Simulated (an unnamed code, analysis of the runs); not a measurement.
# Transmission past a defect: W wire along [100], 2 atoms a period, Mn in place of one W, part 2 of 2

What does the defect do to the conductance?

unnamed code; DFT PBE, plane waves, PAW; relaxation of a wire's period (the session's first sound run).

So far, channels at the energy nearest the Fermi level, one spin: step 3 (bands of the perfect wire) 4.

## 5. Transmission (continued)

ELF in the ca plane at fractional y = 0.430, with atoms of W and Mn within 0.2 Å of it. It is the smooth field of the valence electrons, not physical close to the nuclei.

Ten even steps from '0' (0.00) to '9' (0.83), each cell a mean:
```
00000000000000000000000000000000000000000000
00000000000000000000000000000000000000000000
00000000000000000000000000000000000000000000
00000001111110000111100000001111100001111110
11111111211111111111111111111122111111112111
32222223332222223332222222222223332222233322
54322234543222344443233444333334543322344443
65432346654323456653334565533345665333456653
66533456665333566664345555543456666433466664
45544555455444554565455423454455445544554455
44555544444555444445553343345554444555544445
77456457774464477754542687335547776455467764
27535365266353562573532799425347247344473374
37534266376242573673432576324348457333374474
77334258774243477752442232124337775333368863
43234324442343234422442111134323443344234432
22244322222344322122343111234322122344222223
22334322222333322122222111222221122343222223
22222221112222221111111111111111122222221122
11111111111111111110000000000011111111111111
00000000000000000000000000000000000000000000
00000000000000000000000000000000000000000000
00000000000000000000000000000000000000000000
```
Columns run along c (16.0 Å, from fractional 0.12 to 0.71 of the cell), rows up along a (8.4 Å). Atoms in or near the plane, at fractional coordinates: W at (0.22, 0.43), W at (0.33, 0.43), Mn at (0.44, 0.45), W at (0.55, 0.43), W at (0.67, 0.43).

Electrostatic potential energy in the ca plane at fractional y = 0.430, with atoms of W and Mn within 0.2 Å of it. With pseudopotentials it is smooth inside the atoms' cores, unlike the true potential.

Values in eV, 12 rows by 16 columns, each cell a mean:
```
  4   4   4   4   4   4   4   4   4   4   4   4   4   4   4   4
  4   4   4   4   4   4   4   4   4   4   4   4   4   4   4   4
  4   4   4   4   4   4   4   3   4   4   3   4   4   4   4   4
  4   2   3   4   2   3   3   2   3   3   2   3   3   2   4   3
  1  -2   1   1  -2   1   1  -2   1   1  -1   1   1  -2   1   1
-19  -3 -15 -18  -3 -15 -18  -3 -18 -18  -2 -19 -16  -3 -18 -14
-48  -5 -41 -46  -5 -41 -46  -4 -36 -36  -4 -47 -41  -5 -48 -40
-38  -3 -31 -37  -3 -31 -36  -1 -14 -14  -1 -35 -30  -3 -38 -30
 -5   2  -3  -4   2  -3  -4   2   1   1   2  -4  -3   2  -5  -3
  3   3   3   3   3   3   2   3   4   4   4   2   3   3   2   3
  4   4   4   4   4   4   4   4   4   4   4   4   4   4   4   4
  4   4   4   4   4   4   4   4   4   4   4   4   4   4   4   4
```
Columns run along c (16.0 Å, from fractional 0.12 to 0.71 of the cell; values clipped at the 3rd and 97th percentile), rows up along a (8.4 Å). Atoms in or near the plane, at fractional coordinates: W at (0.22, 0.43), W at (0.33, 0.43), Mn at (0.44, 0.45), W at (0.55, 0.43), W at (0.67, 0.43).

The transmission at the computed energy nearest the Fermi level is 2.58 and 2.55 for spin up and down, with 3 spin-up and 3 spin-down channels open in the lead. The lead's Hamiltonian steps by 25.3 meV, which the program calls too much for a lead.

## 6. Landauer integrals

This step: Landauer integrals over the computed T(E), interpolated linearly between its energies (analysis of the runs above).

Conductance and thermopower are moments of T(E) over the thermal window; sliding the window along E stands for a gate that leaves T(E) rigid.

Numbers from this step:

```yaml
conductance_at_300_k_interpolated_from_t_e: 2.506 G₀
thermopower_at_300_k: 10.32 μV/K
lorenz_number_over_l0: 0.9513
spin_polarisation_of_the_transmission: 0.5713 %
```

T(E) held rigid; rough near sharp steps of T(E). Table of conductance at 300 K by shift of the leads' level:

```tsv
shift of the leads' level (eV)	conductance at 300 K (G₀)
-1.150	2.50
-1.100	2.48
-1.050	2.45
-0.950	2.36
-0.900	2.33
-0.850	2.34
-0.800	2.40
-0.700	2.51
-0.650	2.53
-0.600	2.54
-0.550	2.55
-0.450	2.78
-0.400	2.95
-0.350	3.04
-0.300	3.08
-0.200	3.01
-0.150	2.91
-0.100	2.76
-0.050	2.64
0.050	2.27
0.100	1.95
0.150	1.79
0.200	1.75
0.300	1.73
0.350	1.64
0.400	1.49
0.450	1.41
0.550	1.48
0.600	1.53
0.650	1.51
0.700	1.70
0.800	2.20
0.850	1.74
0.900	1.02
0.950	0.791
1.050	1.65
1.100	2.07
1.150	2.19
```

T(E) held rigid; rough near sharp steps of T(E). The thermopower at 300 K by shift of the leads' level:

```tsv
shift of the leads' level (eV)	thermopower at 300 K (μV/K)
-1.150	1.06
-1.050	2.09
-0.950	2.52
-0.800	-3.91
-0.700	-1.86
-0.600	-0.692
-0.500	-6.38
-0.400	-6.55
-0.250	1.56
-0.150	6.32
-0.050	7.00
0.050	18.3
0.150	7.66
0.250	1.06
0.400	11.2
0.500	-3.77
0.600	-0.357
0.700	-25.2
0.800	10.7
0.950	-8.38
1.050	-43.9
1.150	1.70
```

The two levels move by half the bias each and T(E) is held rigid. Current from the zero-bias T(E) against bias:

```tsv
bias (V)	current from the zero-bias T(E) (μA)
0.000	0
0.100	19.3
0.200	37.9
0.300	56.1
0.400	74.4
0.500	92.9
0.600	112
0.700	130
0.800	148
0.900	164
1.000	180
1.100	196
1.200	211
1.300	227
1.400	243
1.500	260
1.600	278
1.700	295
1.800	309
1.900	321
2.000	334
```

By hand, Mott's formula: S = −(π²k²T/3e) d ln T/dE, and π²k²T/3e = 7.33 μV/K × eV at 300 K. The computed T is 5.25 at -0.050 eV and 4.81 at +0.050 eV (both spins added), so d ln T/dE ≈ -0.872 per eV and S ≈ 6.39 μV/K, against 10.3 from the integrals. The two differ since ln T is not straight over the thermal window.

The thermopower is 10.3 μV/K. The Lorenz ratio is 0.95, where the Wiedemann-Franz law gives 1. Moving the level by up to 0.1 eV either way gives 7.0 to 18 μV/K.

## 7. Bands of the perfect wire

This step: DFT PBE, plane waves, PAW; channels and complex bands of a perfect wire; changed: scf.max_iter = 2 (unnamed code).

System of this step: W wire along [100], 2 atoms a period. The cell holds 2 atoms: 2 W. Its edges and angles: a = 8.385 Å, b = 8.385 Å, c = 2.978 Å, α = 90.0°, β = 90.0°, γ = 90.0°. Vacuum lies along a and b. The structure's axis is c.

The input of the run on the perfect lead is made doubtful on purpose.

input.yaml reads:

```yaml
crystal:
  lattice:
    - [8.385, 0.0, 0.0]
    - [0.0, 8.385, 0.0]
    - [0.0, 0.0, 2.9783318098]
  atoms:
    - { symbol: W, position: [0.426063455, 0.426063455, 0.0] }
    - { symbol: W, position: [0.573936545, 0.573936545, 0.5] }
kpoints:
  mp_grid: { grid: [1, 1, 27] }
scf:
  occupations: { method: fermi_dirac, width: 0.05 }
  max_iter: 2
hamiltonian:
  xc: pbe
output:
  transmission:
    e_range: [-1.5, 1.5]
    de: 0.05
    kmesh: [1, 1]
    reduced_basis: true
    leads: [[0, 0]]
basis:
  ecutwfc: "340 eV"
```

Run with:

```bash
> dft run input.yaml --threads 4 --pin off --max-ram 16384MiB --backend cpu --events-out ev --progress --plain --runs-dir out
```

Wall time 0.54 s (4 threads of Arm Neoverse V1, shared host); peak memory 0.34 GiB.

The run stopped without converging, so none of its numbers is a property of the system.

The program's message: “Error: did not converge after 2 iterations: dr2 = 4.44e-2 (threshold 1.00e-7), under the density mixer `msr1`, which `scf.mixing.algorithm: auto` chose by the deck's other keys (type `scf.mixing.algor …”

The fault put into the input: too few SCF iterations (scf.max_iter = 2).

## 8. Outcome

```
conductance, Mn in place of one W : 2.51 G₀
thermopower, Mn in place of one W : 10.3 μV/K
```

**Reading.** Summed over the computed window, 72 % of the lead's open channels pass the defect; the conductance at 300 K is 2.51 G₀. The energy step of 0.05 eV was too wide for the program's own thermal average, so the values at 300 K come from a linear interpolation of T(E) and are rough where T(E) is steep. Transport is coherent and elastic here: the atoms are frozen, so scattering by vibrations plays no part. Spin-orbit coupling is left out, which matters for the bands of heavy atoms. No search over magnetic orders was made; another may lie lower. In 1 run the program finds the step of the lead's Hamiltonian too large, so longer leads may change the transmission. A cutoff under the files' recommended one was taken to save time; its effect on T(E) was not tested here.

[Logs are printed without paths, hosts, clocks, repeated set-up lines and the standing remarks that a program may print on its own settings, such as how far it seeks lower states.]

[Hosts, paths, dates, database ids (printed as entryN), source tags and the programs' standing remarks are cut or masked in the printed files.]
